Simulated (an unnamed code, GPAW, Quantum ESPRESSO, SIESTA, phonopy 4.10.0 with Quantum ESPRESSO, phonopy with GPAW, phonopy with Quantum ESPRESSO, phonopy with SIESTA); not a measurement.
# AlBiTe3 (Pm-3m): frozen phonons in the unit cell

Wanted: relaxed cell and Γ modes of AlBiTe3 (Pm-3m), from more than one program.

Program: Quantum ESPRESSO 7.5. Level of theory: DFT LDA, scalar-relativistic, plane waves, PseudoDojo norm-conserving pseudopotentials (first level). Results are calculated unless marked as measured.

The structure was built from a prototype and need not be the compound's stable phase.

### 1. The starting structure

It takes space group Pm-3m (No. 221, cubic). The conventional cell has a = 5.335 Å, b = 5.335 Å, c = 5.335 Å, α = 90.00°, β = 90.00°, γ = 90.00°. Nearest to Bi lie 12 Te at 3.77 Å. Nearest to Al lie 6 Te at 2.67 Å. Nearest to Te lie 2 Al at 2.67 Å and 4 Bi at 3.77 Å. Farther neighbours and most contacts between anions are not listed.

### 2. A probe with smearing

A cheap run with smearing and empty bands tells whether the crystal has a gap, which sets the smearing width and the k meshes later on.

This step: DFT LDA, scalar-relativistic, plane waves, PAW; PAW set soft_1 (unnamed code).

The input, input.yaml:

```yaml
crystal:
  lattice:
    - [5.335, 0.0, 0.0]
    - [0.0, 5.335, 0.0]
    - [0.0, 0.0, 5.335]
  atoms:
    - { symbol: Bi, position: [0.0, 0.0, 0.0] }
    - { symbol: Al, position: [0.5, 0.5, 0.5] }
    - { symbol: Te, position: [0.5, 0.5, 0.0] }
    - { symbol: Te, position: [0.5, 0.0, 0.5] }
    - { symbol: Te, position: [0.0, 0.5, 0.5] }
kpoints:
  mp_grid: { grid: [4, 4, 4] }
hamiltonian:
  xc: lda
  pseudopotentials: { kind: paw, paw: { folder: soft_1 }, xc_functional: pbe }
scf:
  occupations: { method: gaussian, width: 0.1 }
output:
  forces: true
  stress: true
  eigenvalues: true
```

Started as:

```console
$ dft run input.yaml --threads 4 --pin off --max-ram 9216MiB --backend cpu --events-out ev --progress --plain --runs-dir out
```

Numbers of over 12 decimals in the logs are rounded to 6 here.

The program printed:

```text
Engine: dft, aarch64-unknown-linux-gnu
Pseudopotentials: kind: paw
Pseudopotential: Bi, paw, valence charge 15, recommended cutoff 420 eV (normal), soft_1/Bi.paw
Pseudopotential: Al, paw, valence charge 3, recommended cutoff 420 eV (normal), soft_1/Al.paw
Pseudopotential: Te, paw, valence charge 16, recommended cutoff 420 eV (normal), soft_1/Te.paw
Functional definition: SPW92
  exchange = slater_x
  correlation = pw_c
Crystal: 5 atoms, lattice volume = 151.846 Å³
Basis set: ecut = 420 eV, 2945 PW (Γ)
Bands: 40, of which v1, the nominal top of the filled ones, is band 33 counted from 1 (32 counted from 0)
Symmetry: 48 space group operations
Space group: Pm-3m (ITA 221), of the structure as read, at distance tolerance 5.3e-5 Å
k-points: 10 of 64
Non-local potential: Bi, projectors of the file, l = 0: 2, l = 1: 2, l = 2: 2, l = 3: 1
Non-local potential: Al, projectors of the file, l = 0: 2, l = 1: 2, l = 2: 1
[...]
--- Forces (eV/Å), atoms counted from 1 ---
  atom   1  Bi    -0.00000000     0.00000000    -0.00000000
  atom   2  Al     0.00000000     0.00000000    -0.00000000
  atom   3  Te     0.00000000     0.00000000    -0.00000000
  atom   4  Te     0.00000000    -0.00000000     0.00000000
  atom   5  Te     0.00000000     0.00000000     0.00000000
  max |Σ_I F_I| component: 3.43e-29 eV/Å
--- Stress (GPa, compression-positive) ---
       -3.168919      -0.000000       0.000000
       -0.000000      -3.168919       0.000000
        0.000000      -0.000000      -3.168919
  P = ⅓ Tr σ = -3.1689 GPa (-31.689 kbar)
--- Band table (eV; the first three rows and the last of 10) ---
  k-point 0: bands = [... 29 lower, 7.0166, 7.0166, 7.6045, 7.6045, 7.6045, 10.5484, 10.5484, 10.5484, ... 1 higher]
  k-point 1: bands = [... 29 lower, 6.4968, 7.2403, 7.6029, 7.6029, 8.8903, 9.2745, 9.9762, 9.9762, ... 1 higher]
  k-point 2: bands = [... 29 lower, 6.8225, 6.9434, 7.6876, 7.9131, 7.9131, 9.3432, 9.3432, 10.9646, ... 1 higher]
  k-point 9: bands = [... 29 lower, 7.6405, 9.2701, 9.2701, 9.2701, 10.2221, 10.2221, 10.2221, 11.3303, ... 1 higher]
[key lines of the parts left out:]
SCF converged after 8 iterations
Free energy (F): -33081.575113 eV
Fermi energy:    8.414977 eV
```

The job ended after 1.7 s (4 threads of Arm Neoverse N1, shared host; peak memory 0.44 GiB).

Worked out from the results:

```yaml
pressure: -3.169 GPa
volume_per_atom: 30.37 Å³
gap_on_the_k_mesh: 0 eV
```

No gap opens on this mesh, so smearing is kept; the start stands at -3.2 GPa.

### 3. Relaxing the cell, Quantum ESPRESSO LDA

A level has its own equilibrium cell, which is sought here; levels that aren't relaxed below take the first one's cell. Plane waves with PseudoDojo NC potentials: the basis doesn't move with the atoms and converges with the cutoff.

This step: DFT LDA, scalar-relativistic, plane waves, PseudoDojo norm-conserving pseudopotentials (Quantum ESPRESSO 7.5).

The input, relax.py:

```python
import os
import numpy as np
from ase.io import read, write
from ase.calculators.espresso import Espresso, EspressoProfile
from ase.constraints import FixSymmetry
from ase.optimize import BFGS
from ase.filters import FrechetCellFilter

def calculator(label):
    return Espresso(profile=EspressoProfile(command='mpirun -n 4 pw.x -nk 4', pseudo_dir=os.path.abspath('pseudo')), directory=label,
                    pseudopotentials={'Bi': 'Bi.upf', 'Al': 'Al.upf', 'Te': 'Te.upf'}, kpts=(8, 8, 8),
                    input_data=dict(ecutwfc=86.0, ecutrho=344.0, occupations='smearing', smearing='fd', degauss=0.00735, conv_thr=1e-10,
                                    mixing_beta=0.7, electron_maxstep=200, tprnfor=True, tstress=True, disk_io='none'))

atoms = read('POSCAR')
atoms.set_constraint(FixSymmetry(atoms, symprec=1e-3))
atoms.calc = calculator('relax')
opt = BFGS(FrechetCellFilter(atoms), trajectory='relax.traj')
if not opt.run(fmax=0.002, steps=80):
    raise RuntimeError('relaxation not converged')
print('cell', atoms.cell.cellpar().round(4), 'volume per atom', round(atoms.get_volume() / len(atoms), 4))
```

The input, POSCAR:

```
Bi Al Te
 1.0000000000000000
     5.3350000000000000    0.0000000000000000    0.0000000000000000
     0.0000000000000000    5.3350000000000000    0.0000000000000000
     0.0000000000000000    0.0000000000000000    5.3350000000000000
 Bi  Al  Te 
   1   1   3
Direct
  0.0000000000000000  0.0000000000000000  0.0000000000000000
  0.5000000000000000  0.5000000000000000  0.5000000000000000
  0.5000000000000000  0.5000000000000000  0.0000000000000000
  0.5000000000000000  0.0000000000000000  0.5000000000000000
  0.0000000000000000  0.5000000000000000  0.5000000000000000
```

Started as:

```console
$ python relax.py
```

The program printed:

```text
[clock times left out]
Step          Energy          fmax
BFGS:    0   -10834.148620        0.600504
BFGS:    1   -10834.163487        0.558722
BFGS:    2   -10834.252477        0.055727
BFGS:    3   -10834.253338        0.004586
BFGS:    4   -10834.253338        0.000026
cell [ 5.2151  5.2151  5.2151 90.     90.     90.    ] volume per atom 28.3668
```

Step by step:

```csv
step,energy less that of the first step (eV),volume (Å³)
1,0.0000,151.85
2,-0.0149,151.07
3,-0.1039,141.02
4,-0.1047,141.90
5,-0.1047,141.83
```

```csv
"conventional cell, symmetrised",before,after,change
a (Å),5.335,5.215,-2.2 %
b (Å),5.335,5.215,-2.2 %
c (Å),5.335,5.215,-2.2 %
volume (Å³/atom),30.37,28.37,-6.6 %
```

The relaxed structure:

```xyz
5
Lattice="5.2151 0.0000 0.0000 0.0000 5.2151 0.0000 0.0000 0.0000 5.2151" Properties=species:S:1:pos:R:3 pbc="T T T"
Bi    0.0000    0.0000    0.0000
Al    2.6075    2.6075    2.6075
Te    2.6075    2.6075    0.0000
Te    2.6075    0.0000    2.6075
Te    0.0000    2.6075    2.6075
```

Numbers from this step:

* volume per atom: 28.37 Å³

The cutoff is raised for this step, since the stress converges more slowly than the forces and a low one would shrink the cell.

### 4. Displaced cells, Quantum ESPRESSO LDA (own cell)

At the zone centre all cells move alike, so single atoms of the unit cell are moved, by 0.02 Å along the few directions that symmetry leaves unlike.

The input, forces.py:

```python
import os
import numpy as np
from ase.io import read, write
from ase.calculators.espresso import Espresso, EspressoProfile
from glob import glob

def calculator(label):
    return Espresso(profile=EspressoProfile(command='mpirun -n 4 pw.x -nk 4', pseudo_dir=os.path.abspath('pseudo')), directory=label,
                    pseudopotentials={'Bi': 'Bi.upf', 'Al': 'Al.upf', 'Te': 'Te.upf'}, kpts=(8, 8, 8),
                    input_data=dict(ecutwfc=68.0, ecutrho=272.0, occupations='smearing', smearing='fd', degauss=0.00735, conv_thr=1e-10,
                                    mixing_beta=0.7, electron_maxstep=200, tprnfor=True, tstress=False, disk_io='none'))

forces = []
for name in sorted(glob('POSCAR-*')):
    atoms = read(name, format='vasp')
    atoms.calc = calculator(name.replace('POSCAR', 'disp'))
    forces.append(atoms.get_forces())
    print(name, 'energy', round(atoms.get_potential_energy(), 6), 'eV  largest force', round(float(abs(forces[-1]).max()), 5), 'eV/A', flush=True)
np.save('forces.npy', np.array(forces))
```

The input, POSCAR:

```
Bi Al Te
 1.0000000000000000
     5.2150675000000000    0.0000000000000000    0.0000000000000000
     0.0000000000000000    5.2150675000000000    0.0000000000000000
     0.0000000000000000    0.0000000000000000    5.2150675000000000
 Bi  Al  Te 
   1   1   3
Direct
  0.0000000000000000  0.0000000000000000  0.0000000000000000
  0.5000000000000000  0.5000000000000000  0.5000000000000000
  0.5000000000000000  0.5000000000000000  0.0000000000000000
  0.5000000000000000  0.0000000000000000  0.5000000000000000
  0.0000000000000000  0.5000000000000000  0.5000000000000000
```

The input, displace.py:

```python
import phonopy
from phonopy.interface.calculator import read_crystal_structure, write_supercells_with_displacements

cell, info = read_crystal_structure('POSCAR', interface_mode='vasp')
ph = phonopy.Phonopy(cell, supercell_matrix=[1, 1, 1], primitive_matrix='P')
ph.generate_displacements(distance=0.02)
write_supercells_with_displacements('vasp', ph.supercell, ph.supercells_with_displacements)
ph.save('phonopy_disp.yaml')
print(len(ph.supercells_with_displacements), 'displaced supercells of', len(ph.supercell), 'atoms')
```

Started as:

```console
$ python displace.py
$ python forces.py
```

The program printed:

```text
POSCAR-001 energy -10834.236316 eV  largest force 0.03784 eV/A
POSCAR-002 energy -10834.234583 eV  largest force 0.17893 eV/A
POSCAR-003 energy -10834.234839 eV  largest force 0.17062 eV/A
```

The largest force components lie between 0.038 and 0.18 eV/Å.

### 5. Force constants by phonopy, Quantum ESPRESSO LDA (own cell)

Forces over shifts give the constants, symmetry fills in the rest, and the drift of the forces is removed so that the acoustic modes vanish at Γ.

The input, phonons.py:

```python
import numpy as np
import phonopy

ph = phonopy.load('phonopy_disp.yaml', produce_fc=False, is_nac=False)
f = np.load('forces.npy')
ph.forces = f - f.mean(axis=1, keepdims=True)
ph.produce_force_constants()
ph.symmetrize_force_constants()
ph.run_qpoints([[0, 0, 0]])
print('THz', np.round(ph.qpoints.frequencies[0], 3))
ph.set_irreps([0, 0, 0], degeneracy_tolerance=0.05)
ph.show_irreps()
```

Started as:

```console
$ python phonons.py
```

The program printed:

```text
THz [-2.136 -2.136 -2.136 -1.619 -1.619 -1.619 -0.    -0.     0.     0.742
  0.742  0.742  9.213  9.213  9.213]

-------------------------------
  Irreducible representations
-------------------------------
q-point: [0. 0. 0.]
Point group: m-3m
Point group at q-point: m-3m

Original rotation matrices:

     1         2         3         4         5         6
 --------  --------  --------  --------  --------  --------
  1  0  0  -1  0  0   0 -1  0   0  1  0  -1  0  0   1  0  0
  0  1  0   0 -1  0   1  0  0  -1  0  0   0 -1  0   0  1  0
  0  0  1   0  0 -1   0  0  1   0  0 -1   0  0  1   0  0 -1

     7         8         9        10        11        12
 --------  --------  --------  --------  --------  --------
  0  1  0   0 -1  0   1  0  0  -1  0  0   0 -1  0   0  1  0
 -1  0  0   1  0  0   0 -1  0   0  1  0  -1  0  0   1  0  0
  0  0  1   0  0 -1   0  0 -1   0  0  1   0  0 -1   0  0  1

    13        14        15        16        17        18
 --------  --------  --------  --------  --------  --------
 -1  0  0   1  0  0   0  1  0   0 -1  0   0  0  1   0  0 -1
  0  1  0   0 -1  0   1  0  0  -1  0  0   1  0  0  -1  0  0
  0  0 -1   0  0  1   0  0 -1   0  0  1   0  1  0   0 -1  0

    19        20        21        22        23        24
 --------  --------  --------  --------  --------  --------
  0  0  1   0  0 -1   0  0  1   0  0 -1   0  0  1   0  0 -1
  0 -1  0   0  1  0  -1  0  0   1  0  0   0  1  0   0 -1  0
  1  0  0  -1  0  0   0 -1  0   0  1  0  -1  0  0   1  0  0

    25        26        27        28        29        30
 --------  --------  --------  --------  --------  --------
  0  0 -1   0  0  1   0  0 -1   0  0  1   0  0 -1   0  0  1
  1  0  0  -1  0  0   0 -1  0   0  1  0  -1  0  0   1  0  0
  0 -1  0   0  1  0  -1  0  0   1  0  0   0  1  0   0 -1  0

    31        32        33        34        35        36
 --------  --------  --------  --------  --------  --------
  0  0 -1   0  0  1   0  1  0   0 -1  0   1  0  0  -1  0  0
[...]
37        38        39        40        41        42
 --------  --------  --------  --------  --------  --------
[...]
43        44        45        46        47        48
 --------  --------  --------  --------  --------  --------
[...]
Transformation matrix:

 1.000  0.000  0.000
 0.000  1.000  0.000
 0.000  0.000  1.000

Rotation matrices after transformation matrix:

     E         i        C4        S4       C4^2       sgh
 --------  --------  --------  --------  --------  --------
[...]
C4        S4       C4^2       sgh       C2        sgd
 --------  --------  --------  --------  --------  --------
[...]
C4^2       sgh       C2        sgd       C3        S6
 --------  --------  --------  --------  --------  --------
[...]
C2        sgd       C3        S6        C4        S4
 --------  --------  --------  --------  --------  --------
[...]
C3        S6        C2        sgd       C3        S6
 --------  --------  --------  --------  --------  --------
[...]
C4        S4        C3        S6        C4        S4
 --------  --------  --------  --------  --------  --------
[...]
0  1  0   0 -1  0   0  0  1   0  0 -1   0  0  1   0  0 -1
  1  0  0  -1  0  0   1  0  0  -1  0  0   0 -1  0   0  1  0

    C3        S6        C2        sgd       C3        S6
 --------  --------  --------  --------  --------  --------
  0 -1  0   0  1  0  -1  0  0   1  0  0   0 -1  0   0  1  0
  0  0  1   0  0 -1   0  0  1   0  0 -1   0  0 -1   0  0  1
 -1  0  0   1  0  0   0  1  0   0 -1  0   1  0  0  -1  0  0

    C2        sgd       C3        S6        C4        S4
 --------  --------  --------  --------  --------  --------
 -1  0  0   1  0  0   0  1  0   0 -1  0   1  0  0  -1  0  0
  0  0 -1   0  0  1   0  0 -1   0  0  1   0  0 -1   0  0  1
  0 -1  0   0  1  0  -1  0  0   1  0  0   0  1  0   0 -1  0

Character table:

  1 (  -2.136): T1u
    ( 3,   0.0) ( 3, 180.0) ( 1,   0.0) ( 1, 180.0) ( 1, 180.0) ( 1,   0.0)
    ( 1,   0.0) ( 1, 180.0) ( 1, 180.0) ( 1,   0.0) ( 1, 180.0) ( 1,   0.0)
    ( 1, 180.0) ( 1,   0.0) ( 1, 180.0) ( 1,   0.0) ( 0,   0.0) ( 0,   0.0)
    ( 1, 180.0) ( 1,   0.0) ( 0,   0.0) ( 0,   0.0) ( 1,   0.0) ( 1, 180.0)
    ( 0,   0.0) ( 0,   0.0) ( 1, 180.0) ( 1,   0.0) ( 0,   0.0) ( 0,   0.0)
    ( 1,   0.0) ( 1, 180.0) ( 0,   0.0) ( 0,   0.0) ( 1,   0.0) ( 1, 180.0)
    ( 0,   0.0) ( 0,   0.0) ( 1, 180.0) ( 1,   0.0) ( 0,   0.0) ( 0,   0.0)
    ( 1, 180.0) ( 1,   0.0) ( 0,   0.0) ( 0,   0.0) ( 1,   0.0) ( 1, 180.0)

  4 (  -1.619): T2u
    ( 3,   0.0) ( 3, 180.0) ( 1, 180.0) ( 1,   0.0) ( 1, 180.0) ( 1,   0.0)
    ( 1, 180.0) ( 1,   0.0) ( 1, 180.0) ( 1,   0.0) ( 1,   0.0) ( 1, 180.0)
    ( 1, 180.0) ( 1,   0.0) ( 1,   0.0) ( 1, 180.0) ( 0,   0.0) ( 0,   0.0)
    ( 1,   0.0) ( 1, 180.0) ( 0,   0.0) ( 0,   0.0) ( 1, 180.0) ( 1,   0.0)
    ( 0,   0.0) ( 0,   0.0) ( 1,   0.0) ( 1, 180.0) ( 0,   0.0) ( 0,   0.0)
    ( 1, 180.0) ( 1,   0.0) ( 0,   0.0) ( 0,   0.0) ( 1, 180.0) ( 1,   0.0)
    ( 0,   0.0) ( 0,   0.0) ( 1,   0.0) ( 1, 180.0) ( 0,   0.0) ( 0,   0.0)
    ( 1,   0.0) ( 1, 180.0) ( 0,   0.0) ( 0,   0.0) ( 1, 180.0) ( 1,   0.0)

  7 (  -0.000): T1u
[...]
10 (   0.742): T1u
[...]
13 (   9.213): T1u
    ( 3,   0.0) ( 3, 180.0) ( 1,   0.0) ( 1, 180.0) ( 1, 180.0) ( 1,   0.0)
    ( 1,   0.0) ( 1, 180.0) ( 1, 180.0) ( 1,   0.0) ( 1, 180.0) ( 1,   0.0)
    ( 1, 180.0) ( 1,   0.0) ( 1, 180.0) ( 1,   0.0) ( 0,   0.0) ( 0,   0.0)
    ( 1, 180.0) ( 1,   0.0) ( 0,   0.0) ( 0,   0.0) ( 1,   0.0) ( 1, 180.0)
    ( 0,   0.0) ( 0,   0.0) ( 1, 180.0) ( 1,   0.0) ( 0,   0.0) ( 0,   0.0)
    ( 1,   0.0) ( 1, 180.0) ( 0,   0.0) ( 0,   0.0) ( 1,   0.0) ( 1, 180.0)
    ( 0,   0.0) ( 0,   0.0) ( 1, 180.0) ( 1,   0.0) ( 0,   0.0) ( 0,   0.0)
    ( 1, 180.0) ( 1,   0.0) ( 0,   0.0) ( 0,   0.0) ( 1,   0.0) ( 1, 180.0)
```

Numbers from this step:

```yaml
highest_optical_zone_centre_mode_no_lo_to_term: 307.3 cm⁻¹
lowest_optical_zone_centre_mode: -71.26 cm⁻¹
```

No LO-TO term; unit eigenvectors of the mass-weighted matrix. Modes at Γ, with each element's share of the kinetic energy (negative means imaginary):

```csv
mode,frequency (cm⁻¹),symmetry,Bi %,Al %,Te %
1,-71.3,T1u,50,1,49
2,-71.3,T1u,50,1,49
3,-71.3,T1u,50,1,49
4,-54.0,T2u,0,0,100
5,-54.0,T2u,0,0,100
6,-54.0,T2u,0,0,100
7,0.0,T1u,34,4,62
8,0.0,T1u,34,4,62
9,0.0,T1u,34,4,62
10,24.7,T1u,16,22,62
11,24.7,T1u,16,22,62
12,24.7,T1u,16,22,62
13,307.3,T1u,0,72,28
14,307.3,T1u,0,72,28
15,307.3,T1u,0,72,28
```

Displacements in mode 3 (-71.3 cm⁻¹), the largest set to 1:
```
Bi1  0.01  0.00  1.00
Al2  0.00  0.00  0.38
Te3 -0.01  0.00  0.06
Te4 -0.01  0.00 -0.89
Te5  0.00  0.00 -0.89
```

Displacements in mode 15 (307.3 cm⁻¹), the largest set to 1:
```
Bi1  0.00  0.00  0.00
Al2  0.00  1.00  0.81
Te3  0.00  0.03 -0.23
Te4  0.00 -0.28  0.03
Te5  0.00  0.03  0.03
```

The lowest optical mode at Γ is imaginary, 71i cm⁻¹.

### 6. Displaced cells, SIESTA LDA SZP

Strictly confined atomic orbitals (SZP) keep the basis small; forces then carry an error of the basis and a ripple from the real-space grid.

This step: DFT LDA, numerical atomic orbitals (SZP), PseudoDojo norm-conserving pseudopotentials converted to PSML (SIESTA 5.4.2).

The input, forces.py:

```python
import os
import numpy as np
from ase.io import read, write
from ase.units import Rydberg
from ase.calculators.siesta import Siesta
from ase.calculators.siesta.parameters import Species
from glob import glob

def calculator(label):
    return Siesta(label='siesta', directory=label, command='mpirun -n 4 siesta < PREFIX.fdf > PREFIX.out', xc='PW92', basis_set='SZP',
                  energy_shift=0.002 * Rydberg, mesh_cutoff=800 * Rydberg, spin='non-polarized', pseudo_path=os.path.abspath('pseudo'), symlink_pseudos=True,
                  species=[Species(symbol=e, basis_set='SZP', pseudopotential=e + '.psml') for e in ['Bi', 'Al', 'Te']],
                  fdf_arguments={'kgrid.MonkhorstPack': ['8 0 0 0.0', '0 8 0 0.0', '0 0 8 0.0'], 'SCF.DM.Tolerance': 1e-6, 'MaxSCFIterations': 200, 'SCF.MustConverge': True,
                                 'ElectronicTemperature': '0.1 eV', 'SCF.Mixer.Weight': 0.2, 'SCF.Mixer.History': 8, 'Diag.ParallelOverK': True,
                                 'Grid.CellSampling': ['0.5 0.5 0.0', '0.5 0.0 0.5', '0.0 0.5 0.5']})

forces = []
for name in sorted(glob('POSCAR-*')):
    atoms = read(name, format='vasp')
    atoms.calc = calculator(name.replace('POSCAR', 'disp'))
    forces.append(atoms.get_forces())
    print(name, 'energy', round(atoms.get_potential_energy(), 6), 'eV  largest force', round(float(abs(forces[-1]).max()), 5), 'eV/A', flush=True)
np.save('forces.npy', np.array(forces))
```

POSCAR is that of step 4.

displace.py is that of step 4.

Started as:

```console
$ python displace.py
$ python forces.py
```

The program printed:

```text
POSCAR-001 energy -10831.885421 eV  largest force 0.02865 eV/A
POSCAR-002 energy -10831.883175 eV  largest force 0.24678 eV/A
POSCAR-003 energy -10831.883557 eV  largest force 0.23109 eV/A
```

Worked out from the results:

* net force left over, by displaced cell: 1.00e-5, 2.00e-5, 1.00e-5 eV/Å

The largest force components lie between 0.029 and 0.25 eV/Å.

(Continued in part 2 of 2.)

[Host names and launcher messages were left out of these logs when they were recorded.]

[Logs are printed without paths, hosts, clocks, repeated set-up lines and the standing remarks that a program may print on its own settings, such as how far it seeks lower states.]

[Hosts, paths, dates, database ids (printed as entryN), source tags and the programs' standing remarks are cut or masked in the printed files.]
